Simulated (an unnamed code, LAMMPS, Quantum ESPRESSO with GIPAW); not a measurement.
# Si8Ba8O24: predicting 29Si, 137Ba and 17O parameters site by site

The model is a silicate glass of 40 atoms, Si8Ba8O24, relaxed by DFT.

```
Si Ba O
1.0
     8.00248    0.67244   -0.17722
     0.67244    9.63628   -0.41529
    -0.17722   -0.41529    8.62578
Si Ba O
8 8 24
Direct
  0.14229 0.28995 0.62675
  0.72903 0.79631 0.62440
  0.50747 0.53477 0.01652
  0.63039 0.07447 0.08547
  0.15416 0.02900 0.38590
  0.76349 0.03598 0.40605
  0.16412 0.54073 0.14450
  0.46317 0.82839 0.87783
  0.65532 0.19534 0.75754
  0.87555 0.52798 0.81766
  0.87210 0.42261 0.32971
  0.48771 0.77876 0.30696
  0.00740 0.86751 0.04226
  0.40061 0.34538 0.36766
  0.21716 0.16310 0.96504
  0.15189 0.72809 0.58727
  0.67102 0.97990 0.24030
  0.71281 0.20143 0.44803
  0.60608 0.44378 0.87505
  0.98010 0.61576 0.08535
  0.96330 0.97484 0.38707
  0.10155 0.45234 0.57724
  0.33348 0.24555 0.69185
  0.29987 0.53771 0.00180
  0.80550 0.09910 0.01807
  0.54029 0.96995 0.95103
  0.12282 0.19750 0.45094
  0.53139 0.70551 0.99617
  0.27587 0.92739 0.49220
  0.14581 0.37854 0.17221
  0.23623 0.61992 0.30329
  0.21178 0.01002 0.20764
  0.99875 0.26571 0.74593
  0.76069 0.66730 0.49199
  0.49196 0.20980 0.11490
  0.55110 0.78040 0.70811
  0.57926 0.51039 0.19176
  0.88135 0.79847 0.75262
  0.69188 0.94848 0.53968
  0.26248 0.85864 0.85892
```

Atoms are numbered through the whole cell, in this order.

```csv
atom,surroundings,further,mean bond (Å),bridge angle (°)
Si1,Q1,next 1 Si,1.651,135
Si2,Q2,next 2 Si,1.643,140
Si3,Q2,next 2 Si,1.651,133
Si4,Q2,next 2 Si,1.639,141
Si5,Q2,next 2 Si,1.641,138
Si6,Q3,next 3 Si,1.641,136
Si7,Q1,next 1 Si,1.644,128
Si8,Q3,next 3 Si,1.638,144
Ba9,Ba[8],-,2.861,-
Ba10,Ba[7],-,2.832,-
Ba11,Ba[7],-,2.826,-
Ba12,Ba[8],-,2.793,-
Ba13,Ba[7],-,2.771,-
Ba14,Ba[8],-,2.851,-
Ba15,Ba[7],-,2.757,-
Ba16,Ba[7],-,2.834,-
O17,bridging Si-O-Si,near 2 Ba,1.674,124
O18,non-bridging Si-O,near 3 Ba,1.601,-
O19,non-bridging Si-O,near 2 Ba,1.604,-
O20,non-bridging Si-O,near 3 Ba,1.625,-
O21,bridging Si-O-Si,near 2 Ba,1.664,141
O22,non-bridging Si-O,near 4 Ba,1.646,-
O23,non-bridging Si-O,near 3 Ba,1.619,-
O24,bridging Si-O-Si,-,1.671,128
O25,non-bridging Si-O,near 2 Ba,1.606,-
O26,bridging Si-O-Si,near 2 Ba,1.665,157
O27,bridging Si-O-Si,near 2 Ba,1.681,135
O28,bridging Si-O-Si,near 2 Ba,1.684,138
O29,non-bridging Si-O,near 2 Ba,1.597,-
O30,non-bridging Si-O,near 3 Ba,1.638,-
O31,non-bridging Si-O,near 3 Ba,1.634,-
O32,non-bridging Si-O,near 3 Ba,1.614,-
O33,non-bridging Si-O,near 3 Ba,1.638,-
O34,non-bridging Si-O,near 4 Ba,1.611,-
O35,non-bridging Si-O,near 3 Ba,1.591,-
O36,bridging Si-O-Si,-,1.659,137
O37,non-bridging Si-O,near 3 Ba,1.619,-
O38,non-bridging Si-O,near 3 Ba,1.613,-
O39,bridging Si-O-Si,near 2 Ba,1.674,143
O40,non-bridging Si-O,near 3 Ba,1.597,-
```

Estimate the calculated NMR parameters of the sites listed (PBEsol; shieldings by GIPAW, field gradients by a separate PAW run).

σ_iso holds no macroscopic shape term. C_Q is for 137Ba and 17O.

```csv
atom,σ_iso (ppm),span (ppm),C_Q (MHz),η_Q
Si1,398.9,80.7,-,-
Si2,401.0,94.3,-,-
Si3,406.9,121.7,-,-
Si4,401.2,139.8,-,-
Si5,408.0,107.2,-,-
Si6,409.3,95.4,-,-
Si7,393.3,51.3,-,-
Si8,415.9,90.9,-,-
Ba9,4941,311,65.4,0.56
Ba10,4668,365,67.0,0.30
Ba11,5030,365,-82.7,0.21
Ba12,4889,273,-75.6,0.90
Ba13,4743,836,-62.0,0.55
Ba14,4958,369,80.7,0.39
Ba15,4947,474,-93.6,0.50
Ba16,4935,504,129.6,0.21
O17,148.8,-,-4.44,0.60
O18,86.4,-,-3.06,0.23
O19,32.8,-,-3.12,0.18
O20,4.1,-,-2.51,0.40
O21,170.0,-,-4.88,0.25
O22,39.2,-,-2.27,0.29
O23,53.0,-,-2.53,0.78
O24,160.4,-,-4.78,0.33
O25,52.8,-,-2.77,0.22
O26,173.5,-,-5.46,0.28
O27,152.7,-,-4.71,0.24
O28,142.5,-,-5.01,0.22
O29,27.3,-,-2.62,0.19
O30,-9.7,-,-2.55,0.08
O31,51.6,-,-2.71,0.50
O32,79.3,-,-2.51,0.17
O33,17.6,-,-2.66,0.32
O34,78.8,-,-2.39,0.09
O35,49.3,-,-2.44,0.70
O36,169.7,-,-5.24,0.33
O37,51.4,-,-3.26,0.10
O38,37.4,-,-2.81,0.10
O39,156.7,-,-5.52,0.10
O40,86.5,-,-2.85,0.46
```

The mean 29Si shift (read from the shieldings) falls with the number of bridging anions, by 8 ppm per bridge from Q1 to Q3, the order on which Qn assignments rest, though with so few atoms angles weigh in as well. The 137Ba classes overlap, and bond length explains only part of their spread (correlation with the shift (read from the shieldings) -0.20 over 8 atoms). Non-bridging oxygens have smaller couplings than bridging ones (mean P_Q 2.7 against 5.1 MHz), as their bonds to the modifiers are more ionic. The shares of structural units belong to this one small cell, cooled at 10 K/ps, and are not those of a real glass; strain and the lack of motion tend to raise C_Q of tetrahedral and modifier sites. In tests on four oxide crystals this set-up gave field gradients 4 to 9 % above those of a second PAW code at oxygen, and 6 % below at Al in corundum. Spin-orbit coupling is missing, which matters for the heavy atoms and their light neighbours. Semilocal functionals place the empty d states of Ba too low, which deshields neighbouring O and F too much. The response used a single k-point, (¼, ¼, ¼). In tests on three oxide cells of about 25 atoms that left errors of 1 to 3.5 ppm on Si and Al, under 1 ppm on B, Li and H and 5 to 12 ppm on O (r.m.s., against a shifted 2×2×2 mesh); other nuclei were not tested. Spans missed by up to 10 ppm on Si and Al and by tens of ppm on O, so none are given for anions.

Wall times in the study that this comes from, which may hold more runs than are used here (PBEsol, BaSiO3, 40 atoms), on shared hosts:

| program | run | k-mesh | cutoff | hardware | wall time |
| --- | --- | --- | --- | --- | --- |
| unnamed code | SCF and fields at the nuclei | 2×2×2 | 420 eV | 4 threads of Arm Neoverse V1 | 36 s |

Each time is that of one step. Some steps read the files of earlier runs, which need not all be listed here.

[Logs are printed without paths, hosts, clocks, repeated set-up lines and the standing remarks that a program may print on its own settings, such as how far it seeks lower states.]

[Hosts, paths, dates, database ids (printed as entryN), source tags and the programs' standing remarks are cut or masked in the printed files.]

[Where a shifted k mesh is named, it is that of the shielding runs; field gradients and relaxations by the unnamed code can have run on the unshifted mesh.]

[This study's Quantum ESPRESSO runs used a patched development version (8.0dev).]
